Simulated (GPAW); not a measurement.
## Near-edge structure at the Sn K edge of SnO2 (Cassiterite, P4_2/mnm)

Aim: the near-edge shape at the Sn K edge of SnO2 (Cassiterite, P4_2/mnm), and what the core hole does to it.

Method: X-ray absorption from dipole matrix elements to empty bands, plane-wave PAW LDA, in GPAW 26.7.0.

## Step 1: Starting point

Symmetry: P4_2/mnm, No. 136, tetragonal system. The conventional cell has a = 4.738 Å, b = 4.738 Å, c = 3.187 Å, α = 90.00°, β = 90.00°, γ = 90.00°. Nearest to Sn lie 6 O at 2.05 to 2.06 Å. Nearest to O lie 3 Sn at 2.05 to 2.06 Å. Farther neighbours and most contacts between anions are not listed.

Structure file:

```xyz
6
Lattice="4.7380 0.0000 0.0000 0.0000 4.7380 0.0000 0.0000 0.0000 3.1865" Properties=species:S:1:pos:R:3 pbc="T T T"
Sn    2.3690    2.3690    1.5933
Sn    0.0000    0.0000    0.0000
O     3.8240    0.9140    1.5933
O     3.2830    3.2830    0.0000
O     0.9140    3.8240    1.5933
O     1.4550    1.4550    0.0000
```

## Step 2: The field without a hole

A plain self-consistent run shows whether there is a gap, which decides the set-up of the core-hole run.

scf.py

```python
import numpy as np
from ase import Atoms
from ase.parallel import parprint, paropen
from gpaw import GPAW, PW, FermiDirac, Mixer, MixerDif, setup_paths
from gpaw.test import gen
setup_paths.insert(0, '.')
gen('Sn', name='nch1s', xcname='LDA', corehole=(1, 0, 0), write_xml=True)
from gpaw.mpi import world
world.barrier()

atoms = Atoms('Sn2O4',
    cell=[[4.738, 0, 0],
     [0, 4.738, 0],
     [0, 0, 3.1865]],
    scaled_positions=[[0.5, 0.5, 0.5],
     [0, 0, 0],
     [0.8071, 0.1929, 0.5],
     [0.6929, 0.6929, 0],
     [0.1929, 0.8071, 0.5],
     [0.3071, 0.3071, 0]],
    pbc=True)
atoms.calc = calc = GPAW(legacy_gpaw=True, mode=PW(500), xc='LDA', setups={0: 'nch1s'},
    kpts={'size': (5, 5, 8), 'gamma': True}, occupations=FermiDirac(0.05),
    charge=0, mixer=Mixer(0.1, 5, 50), maxiter=150,
    convergence={'density': 0.0001}, txt='scf.txt')
energy = atoms.get_potential_energy() + calc.get_reference_energy()
ef = calc.get_fermi_level()
out = dict(energy=energy, fermi=ef, forces=atoms.get_forces().tolist())
parprint(f'all-electron energy {energy:.4f} eV, Fermi level {ef:.4f} eV')
ev = np.array([[calc.get_eigenvalues(k, s) for k in range(len(calc.get_ibz_k_points()))] for s in range(calc.get_number_of_spins())])
out['homo'], out['lumo'], out['counts'] = ev[ev < ef].max(), ev[ev > ef].min(), sorted(set((ev < ef).sum((0, 2)).tolist()))
out['filled'] = (ev[:, 0] < ef).sum(1).tolist()
import json
with paropen('out.json', 'w') as f:
    json.dump(out, f)
```

Started as:

```
$ OMP_NUM_THREADS=1 mpirun -n 4 gpaw python scf.py
```

Numbers of over 12 decimals in the logs are rounded to 6 here.

The log of the run:

```text
Input parameters:
  convergence: {density: 0.0001}
  kpts: {gamma: True,
         size: (5, 5, 8)}
  maxiter: 150
  mixer: {backend: pulay,
          beta: 0.1,
          method: separate,
          nmaxold: 5,
          weight: 50}
  mode: {ecut: 500.0,
         name: pw}
  occupations: {fixmagmom: False,
                name: fermi-dirac,
                width: 0.05}
  setups: {0: nch1s}

Initialize ...

[... PAW data sets ...]

Reference energy: -343842.805895  # eV

Spin-paired calculation

[... convergence settings ...]
Symmetries present (total): 8
  [... symmetry matrices ...]

200 k-points: 5 x 5 x 8 Monkhorst-Pack grid + [0.000000,0.000000,1/16]
45 k-points in the irreducible part of the Brillouin zone
       k-points in crystal coordinates                weights
   0:     0.00000000    0.00000000    0.00000000          1/200
   1:     0.00000000    0.00000000    0.12500000          2/200
   2:     0.00000000    0.00000000    0.25000000          2/200
   3:     0.00000000    0.00000000    0.37500000          2/200
   4:     0.00000000    0.00000000    0.50000000          1/200
   5:     0.20000000   -0.20000000    0.00000000          2/200
   6:     0.20000000   -0.20000000    0.12500000          4/200
   7:     0.20000000   -0.20000000    0.25000000          4/200
   8:     0.20000000   -0.20000000    0.37500000          4/200
   9:     0.20000000   -0.20000000    0.50000000          2/200
          ...
  44:     0.40000000    0.40000000    0.50000000          2/200

Wave functions: Plane wave expansion
  Cutoff energy: 500.000 eV
  Number of coefficients (min, max): 1794, 1843
  Pulay-stress correction: 0.000000 eV/Ang^3 (de/decut=0.000000)
  Using FFTW library
  Wavefunction extrapolation:
    Improved wavefunction reuse through dual PAW basis

Occupation numbers: Fermi-Dirac:
  width: 0.0500  # eV

Eigensolver
   Davidson(niter=2)

Densities:
  Coarse grid: 25*25*18 grid
  Fine grid: 50*50*36 grid
  Total Charge: 0.000000

Density mixing:
  Method: separate
  Backend: pulay
  Linear mixing parameter: 0.1
  old densities: 5
  Width of damping distribution: 1.1
  Damping of long wavelength oscillations: 50

[... Hamiltonian set-up ...]
Number of atoms: 6
Number of atomic orbitals: 34
Number of bands in calculation: 34
Number of valence electrons: 52
Bands to converge: occupied

... initialized

Initializing position-dependent things.

Density initialized from atomic densities
Creating initial wave functions:
  34 bands from LCAO basis set

Positions:
   0 Sn     2.369000    2.369000    1.593250    ( 0.0000,  0.0000,  0.0000)
   1 Sn     0.000000    0.000000    0.000000    ( 0.0000,  0.0000,  0.0000)
   2 O      3.824040    0.913960    1.593250    ( 0.0000,  0.0000,  0.0000)
   3 O      3.282960    3.282960    0.000000    ( 0.0000,  0.0000,  0.0000)
   4 O      0.913960    3.824040    1.593250    ( 0.0000,  0.0000,  0.0000)
   5 O      1.455040    1.455040    0.000000    ( 0.0000,  0.0000,  0.0000)

Unit cell:
           periodic     x           y           z      points  spacing
  1. axis:    yes    4.738000    0.000000    0.000000    25     0.1895
  2. axis:    yes    0.000000    4.738000    0.000000    25     0.1895
  3. axis:    yes    0.000000    0.000000    3.186500    18     0.1770

  Lengths:   4.738000   4.738000   3.186500
  Angles:   90.000000  90.000000  90.000000

Effective grid spacing dv^(1/3) = 0.1853

iter:   1   -47.534579
iter:   2   -44.940251   -0.69  -0.91
iter:   3   -42.307952   -0.50  -1.02
iter:   4   -42.345558   -1.56  -1.41
iter:   5   -42.189629   -2.26  -1.71
iter:   6   -42.190197   -3.63  -2.70
iter:   7   -42.189720c  -4.76  -2.64
iter:   8   -42.188463c  -4.06  -2.81
iter:   9   -42.188444c  -5.68  -3.59
iter:  10   -42.188488c  -5.50  -3.73
iter:  11   -42.188439c  -5.64  -3.54
iter:  12   -42.188439c  -7.24  -4.31c
iter:  13   -42.188438c  -7.41c -4.53c

Converged after 13 iterations.

Dipole moment: (0.000000, 0.000000, -0.000000) |e|*Ang

Energy contributions relative to reference atoms: (reference = -343842.805895)

Kinetic:        +57.044275
Potential:      -47.679835
External:        +0.000000
XC:             -50.864256
Entropy (-ST):   -0.000000
Local:           -0.688623
SIC:             +0.000000
--------------------------
Free energy:    -42.188438
Extrapolated:   -42.188438

Showing only first 2 kpts
 Kpt  Band  Eigenvalues  Occupancy
  0    24      4.91556    2.00000
  0    25      5.71603    1.99998
  0    26      6.84906    0.00003
  0    27     11.64913    0.00000

  1    24      4.96597    2.00000
  1    25      5.58550    2.00000
  1    26      7.82143    0.00000
  1    27     11.97650    0.00000

Fermi level: 6.28901

Gap: 1.133 eV
Transition (v -> c):
  (s=0, k=0, n=25, [0.00, 0.00, 0.00]) -> (s=0, k=0, n=26, [0.00, 0.00, 0.00])
No difference between direct/indirect transitions

Forces in eV/Ang:
  0 Sn    0.00000    0.00000    0.00000
  1 Sn    0.00000    0.00000    0.00000
  2 O    -0.06703    0.06703    0.00000
  3 O     0.04638    0.04638    0.00000
  4 O     0.06703   -0.06703    0.00000
  5 O    -0.04638   -0.04638    0.00000
Scalar-relativistic atomic LDA calculation for Sn (Tin, Z=50)
Core hole in 1s state (1s occupation: 2.0)
750 radial gridpoints.
|------------------------------------------------|
|------------------------------------------------|
[... the atom generator's iteration count ...]

Energy contributions:
-------------------------
Kinetic:    +6433.602378
XC:          -159.347132
Potential: -12443.201828
-------------------------
Total:      -6168.946582

state      eigenvalue         ekin         rmax
-----------------------------------------------
1s^2.0 : -1063.730537  1353.317949        0.019
2s^2.0 :  -160.675785   281.234255        0.106
2p^6.0 :  -144.457695   266.941499        0.085
3s^2.0 :   -30.987638    80.007389        0.308
3p^6.0 :   -25.667637    74.293258        0.301
3d^10.0:   -17.408854    67.551481        0.251
4s^2.0 :    -4.906972    21.601013        0.745
4p^6.0 :    -3.291998    18.274761        0.788
4d^10.0:    -0.952163    12.016196        0.887
5s^2.0 :    -0.396843     2.800661        2.004
5p^2.0 :    -0.142200     1.472983        2.539
-----------------------------------------------
(units: Bohr and Hartree)

Generating PAW setup
Kinetic energy of the core from tauc = 6485.771847213579
Cutoffs:
rc(s)=2.270
rc(p)=2.400
rc(d)=2.240
rc(vbar)=2.250
rc(comp)=2.260
rc(nct)=2.400

Kinetic energy of the core states: 6304.893134
Charge: 0.0
Core electrons: 36.0
Valence electrons: 14.0
Pseudo-core charge: 0.328396
Shape function alpha=1.958
Pseudo-electron charge 6.835440
state    eigenvalue         norm
--------------------------------
5s(2) :    -0.396843     1.152734
*s    :     0.603157
5p(2) :    -0.142200     1.024228
*p    :     0.857800
4d(10):    -0.952163     0.215312
*d    :     0.047837
--------------------------------

Diagonalizing with gridspacing h=0.050

state   all-electron     PAW
-------------------------------
5s:      -0.396843    -0.397377
5p:      -0.142200    -0.142842
4d:      -0.952163    -0.953074
*f:                    0.066259
-------------------------------
all-electron energy -343884.9943 eV, Fermi level 6.2890 eV
```

It took 14 s on 4 MPI ranks of Arm Neoverse V2, shared host; peak memory 0.21 GiB.

The mesh shows a gap of 1.13 eV, so the hole is first treated in a charged cell, without the excited electron.

## Step 3: Spectrum without a core hole, Sn atom 1

Without a hole the spectrum is the empty density of states of the right symmetry on the absorber, weighted by matrix elements. It needs only the small cell and serves as the baseline. The data set with a hole of occupation 0 only carries the core orbital.

The absorber has 6 O at 2.05 Å (distorted octahedral, site symmetry mmm).

xas.py

```python
import numpy as np
from ase import Atoms
from ase.parallel import parprint, paropen
from gpaw import GPAW, PW, FermiDirac, Mixer, MixerDif, setup_paths
from gpaw.test import gen
setup_paths.insert(0, '.')
gen('Sn', name='nch1s', xcname='LDA', corehole=(1, 0, 0), write_xml=True)
from gpaw.mpi import world
world.barrier()

atoms = Atoms('Sn2O4',
    cell=[[4.738, 0, 0],
     [0, 4.738, 0],
     [0, 0, 3.1865]],
    scaled_positions=[[0.5, 0.5, 0.5],
     [0, 0, 0],
     [0.8071, 0.1929, 0.5],
     [0.6929, 0.6929, 0],
     [0.1929, 0.8071, 0.5],
     [0.3071, 0.3071, 0]],
    pbc=True)
atoms.calc = calc = GPAW(legacy_gpaw=True, mode=PW(500), xc='LDA', setups={0: 'nch1s'},
    kpts={'size': (5, 5, 8), 'gamma': True}, occupations=FermiDirac(0.02),
    charge=0, mixer=Mixer(0.1, 5, 50), maxiter=150,
    convergence={'density': 0.0001}, txt='scf.txt')
energy = atoms.get_potential_energy() + calc.get_reference_energy()
ef = calc.get_fermi_level()
out = dict(energy=energy, fermi=ef, forces=atoms.get_forces().tolist())
parprint(f'all-electron energy {energy:.4f} eV, Fermi level {ef:.4f} eV')
ev = np.array([[calc.get_eigenvalues(k, s) for k in range(len(calc.get_ibz_k_points()))] for s in range(calc.get_number_of_spins())])
out['homo'], out['lumo'], out['counts'] = ev[ev < ef].max(), ev[ev > ef].min(), sorted(set((ev < ef).sum((0, 2)).tolist()))
out['filled'] = (ev[:, 0] < ef).sum(1).tolist()

from ase.units import Ha
from gpaw.xas import dipole_matrix_elements
nb = int(calc.get_number_of_electrons() / 2) + 46
top, nb = nb, nb + 8 + nb // 12
nscf = calc.fixed_density(kpts={'size': (3, 3, 4), 'gamma': True}, nbands=nb,
    convergence={'bands': top, 'eigenstates': 1e-5}, maxiter=60, txt='nscf.txt')
cell = atoms.cell.array
ops = [cell.T @ U.T @ np.linalg.inv(cell.T) for U in nscf.wfs.kd.symmetry.op_scc]
filled = [26]  # bands filled in the ground state, by spin
E = np.arange(-25, 34, 0.1)
fwhm = np.interp(E, [4, 25], [8.49, 8.49])
Y, X, zero, highest = 0, 0, 1e9, 1e9
for spin in range(nscf.get_number_of_spins()):
    wfs = nscf.wfs
    A = dipole_matrix_elements(wfs.setups[0])
    eps = np.zeros((wfs.kd.nibzkpts, nb))
    d = np.zeros((3, A.shape[1], wfs.kd.nibzkpts, nb), complex)
    for kpt in wfs.kpt_u:
        if kpt.s == spin and 0 in kpt.P_ani:
            eps[kpt.k] = kpt.eps_n * Ha
            d[:, :, kpt.k] = (kpt.weight * wfs.nspins / 2) ** 0.5 * np.inner(A, kpt.P_ani[0])
    world.sum(eps)
    world.sum(d)
    T = np.einsum('amkn,bmkn->abkn', d, d.conj()).real
    T = sum(np.einsum('ai,ijkn,bj->abkn', R, T, R) for R in ops) / len(ops)
    empty = np.ones_like(eps, bool) & (np.arange(nb) >= filled[spin])
    zero, highest = min(zero, eps[empty].min()), min(highest, eps[:, top - 1].min())
    lines = [(eps, T, empty)] if spin == 0 else lines + [(eps, T, empty)]
for eps, T, empty in lines:
    f = np.einsum('aakn->akn', T).reshape(3, -1)
    x = eps.ravel() - zero
    w = np.interp(x, E, fwhm) / 2.35482
    g = np.exp(-0.5 * ((E[:, None] - x) / w) ** 2) / (w * (2 * np.pi) ** 0.5)
    Y = Y + (f * empty.ravel()) @ g.T
    X = X + (f * ~empty.ravel()) @ g.T
out.update(E=E.round(2).tolist(), xas=Y.tolist(), xes=X.tolist(), zero=zero, valid=highest - zero, nk=len(eps), nb=nb)
for i in range(0, len(E), 10):
    parprint(f'{E[i]:7.2f}', *(f'{v:10.3e}' for v in Y[:, i]))
import json
with paropen('out.json', 'w') as f:
    json.dump(out, f)
```

Started as:

```
$ OMP_NUM_THREADS=1 mpirun -n 4 gpaw python xas.py
```

The log of the run:

```text
Input parameters:
  convergence: {density: 0.0001}
  kpts: {gamma: True,
         size: (5, 5, 8)}
  maxiter: 150
  mixer: {backend: pulay,
          beta: 0.1,
          method: separate,
          nmaxold: 5,
          weight: 50}
  mode: {ecut: 500.0,
         name: pw}
  occupations: {fixmagmom: False,
                name: fermi-dirac,
                width: 0.02}
  setups: {0: nch1s}

Initialize ...

[...]
*d    :     0.047837
--------------------------------

Diagonalizing with gridspacing h=0.050

state   all-electron     PAW
-------------------------------
5s:      -0.396843    -0.397377
5p:      -0.142200    -0.142842
4d:      -0.952163    -0.953074
*f:                    0.066259
-------------------------------
all-electron energy -343884.9943 eV, Fermi level 6.3992 eV
[...]
32.00  1.193e-08  1.193e-08  9.382e-09
  33.00  1.120e-08  1.120e-08  8.626e-09
[key lines of the parts left out:]
Converged after 13 iterations.
Dipole moment: (0.000000, 0.000000, -0.000000) |e|*Ang
Free energy:    -42.188438
Fermi level: 6.39919
```

Run time: 20 s. Hardware: 4 MPI ranks; peak memory 0.24 GiB; 80 s of CPU time.

The Sn K spectrum, Sn atom 1, no core hole (energy from the lowest empty level; intensity scaled to a mean of 1 over the first 20 eV; polarised curves are means over the symmetry-equivalent atoms):

```csv
E (eV),isotropic,ε ⊥ c,ε ∥ c
-2.0,0.04,0.05,0.03
-1.4,0.06,0.06,0.04
-0.8,0.08,0.09,0.05
-0.2,0.11,0.12,0.07
0.4,0.14,0.17,0.10
1.0,0.19,0.22,0.13
1.6,0.25,0.29,0.17
2.2,0.32,0.36,0.22
2.8,0.39,0.45,0.28
3.4,0.49,0.55,0.36
4.0,0.59,0.66,0.44
4.6,0.70,0.78,0.54
5.2,0.82,0.90,0.65
5.8,0.94,1.02,0.78
6.4,1.06,1.13,0.91
7.0,1.17,1.24,1.05
7.6,1.28,1.33,1.18
8.2,1.37,1.41,1.31
8.8,1.45,1.46,1.43
9.4,1.50,1.50,1.52
10.0,1.54,1.51,1.60
10.6,1.55,1.50,1.65
11.2,1.54,1.47,1.67
11.8,1.51,1.43,1.66
12.4,1.46,1.38,1.63
13.0,1.40,1.32,1.58
13.6,1.34,1.25,1.51
14.2,1.27,1.18,1.44
14.8,1.20,1.12,1.35
15.4,1.13,1.06,1.27
16.0,1.06,1.00,1.19
16.6,1.00,0.95,1.12
17.2,0.95,0.90,1.05
17.8,0.90,0.86,0.99
18.4,0.86,0.82,0.94
19.0,0.83,0.79,0.90
19.6,0.80,0.76,0.86
20.2,0.77,0.74,0.83
20.8,0.75,0.72,0.81
21.4,0.74,0.71,0.78
22.0,0.72,0.70,0.76
22.6,0.72,0.70,0.75
23.2,0.71,0.70,0.73
23.8,0.71,0.70,0.72
24.4,0.71,0.71,0.71
25.0,0.71,0.71,0.70
25.6,0.70,0.71,0.69
26.2,0.70,0.71,0.67
26.8,0.69,0.71,0.66
27.4,0.68,0.70,0.64
28.0,0.67,0.69,0.62
28.6,0.65,0.68,0.59
29.2,0.63,0.66,0.57
29.8,0.61,0.64,0.54
30.4,0.58,0.62,0.51
31.0,0.56,0.60,0.48
31.6,0.54,0.57,0.46
```

Main maxima below 29 eV (height): 10.6 eV (1.55). A K edge sees empty p states on the absorber.

The same matrix elements for filled bands give the Sn K emission of Sn atom 1 (ground-state approximation; energy from the lowest empty level, largest value 1):

```csv
E (eV),emission
-24.00,0.04
-23.25,0.05
-22.50,0.07
-21.75,0.09
-21.00,0.10
-20.25,0.12
-19.50,0.13
-18.75,0.14
-18.00,0.15
-17.25,0.15
-16.50,0.15
-15.75,0.15
-15.00,0.15
-14.25,0.15
-13.50,0.17
-12.75,0.20
-12.00,0.25
-11.25,0.32
-10.50,0.41
-9.75,0.51
-9.00,0.62
-8.25,0.73
-7.50,0.83
-6.75,0.92
-6.00,0.98
-5.25,1.00
-4.50,0.99
-3.75,0.94
-3.00,0.86
-2.25,0.75
-1.50,0.64
-0.75,0.52
0.00,0.41
0.75,0.31
1.50,0.23
2.25,0.16
3.00,0.11
```

Emission maxima: -5.2 eV (1.00).

## Step 4: Reference energy of the supercell

The photon energy needs a difference of total energies, so the cell and mesh of the coming hole run are first run without a hole.

Changes to scf.py since step 2:

```diff
@@ -10,15 +10,33 @@
 
-atoms = Atoms('Sn2O4',
-    cell=[[4.738, 0, 0],
-     [0, 4.738, 0],
-     [0, 0, 3.1865]],
-    scaled_positions=[[0.5, 0.5, 0.5],
+atoms = Atoms('Sn8O16',
+    cell=[[-4.738, 4.738, 0],
+     [-4.738, -4.738, 0],
+     [4.738, 0, 6.373]],
+    scaled_positions=[[0.125, 0.625, 0.25],
+     [0.625, 0.125, 0.25],
+     [0.375, 0.875, 0.75],
+     [0.875, 0.375, 0.75],
      [0, 0, 0],
-     [0.8071, 0.1929, 0.5],
-     [0.6929, 0.6929, 0],
-     [0.1929, 0.8071, 0.5],
-     [0.3071, 0.3071, 0]],
+     [0.5, 0.5, 0],
+     [0.25, 0.25, 0.5],
+     [0.75, 0.75, 0.5],
+     [0.8179, 0.625, 0.25],
+     [0.3179, 0.125, 0.25],
+     [0.0679, 0.875, 0.75],
+     [0.5679, 0.375, 0.75],
+     [0, 0.3071, 0],
+     [0.5, 0.8071, 0],
+     [0.25, 0.5571, 0.5],
+     [0.75, 0.0571, 0.5],
+     [0.4321, 0.625, 0.25],
+     [0.9321, 0.125, 0.25],
+     [0.6821, 0.875, 0.75],
+     [0.1821, 0.375, 0.75],
+     [0, 0.6929, 0],
+     [0.5, 0.1929, 0],
+     [0.25, 0.9429, 0.5],
+     [0.75, 0.4429, 0.5]],
     pbc=True)
 atoms.calc = calc = GPAW(legacy_gpaw=True, mode=PW(500), xc='LDA', setups={0: 'nch1s'},
-    kpts={'size': (5, 5, 8), 'gamma': True}, occupations=FermiDirac(0.05),
+    kpts={'size': (2, 2, 2), 'gamma': True}, occupations=FermiDirac(0.02),
     charge=0, mixer=Mixer(0.1, 5, 50), maxiter=150,
```

Started as:

```
$ OMP_NUM_THREADS=1 mpirun -n 4 gpaw python scf.py
```

The log of the run:

```text
Input parameters:
  convergence: {density: 0.0001}
  kpts: {gamma: True,
         size: (2, 2, 2)}
  maxiter: 150
  mixer: {backend: pulay,
          beta: 0.1,
          method: separate,
          nmaxold: 5,
          weight: 50}
  mode: {ecut: 500.0,
         name: pw}
  occupations: {fixmagmom: False,
                name: fermi-dirac,
                width: 0.02}
  setups: {0: nch1s}

Initialize ...

[...]
warnings.warn('Using symmetrized grid: ({},{},{}).\n'.format(*N_c))
<dir> UserWarning: Initial realspace grid (35,35,42) inconsistent with symmetries.
  warnings.warn(
<dir> UserWarning: Using symmetrized grid: (42,42,42).

  warnings.warn('Using symmetrized grid: ({},{},{}).\n'.format(*N_c))
<dir> UserWarning: Using symmetrized grid: (42,42,42).

  warnings.warn('Using symmetrized grid: ({},{},{}).\n'.format(*N_c))
all-electron energy -1375539.9146 eV, Fermi level 6.3992 eV
[key lines of the parts left out:]
Converged after 16 iterations.
Dipole moment: (-0.000077, 0.000026, 0.000000) |e|*Ang
Free energy:   -168.691012
Fermi level: 6.39916
```

It took 66 s on 4 MPI ranks; peak memory 0.33 GiB; 4.4 min of CPU time.

Reference energy: -1375539.915 eV with the cores included.

(Part 1 of 3 ends here.)

[Banner, clock and machine lines of the logs are left out without a mark of their own.]

[Logs are printed without paths, hosts, clocks, repeated set-up lines and the standing remarks that a program may print on its own settings, such as how far it seeks lower states.]

[Hosts, paths, dates, database ids (printed as entryN), source tags and the programs' standing remarks are cut or masked in the printed files.]

[Lists of maxima count a maximum above −3 eV only where it reaches 4 % of the highest in the window and stands out from its surroundings by 2 % of it (1.5 % where it reaches 55 %); shoulders and weaker maxima are passed over, and of the rest the first, up to two pre-edge ones and the few strongest are named.]
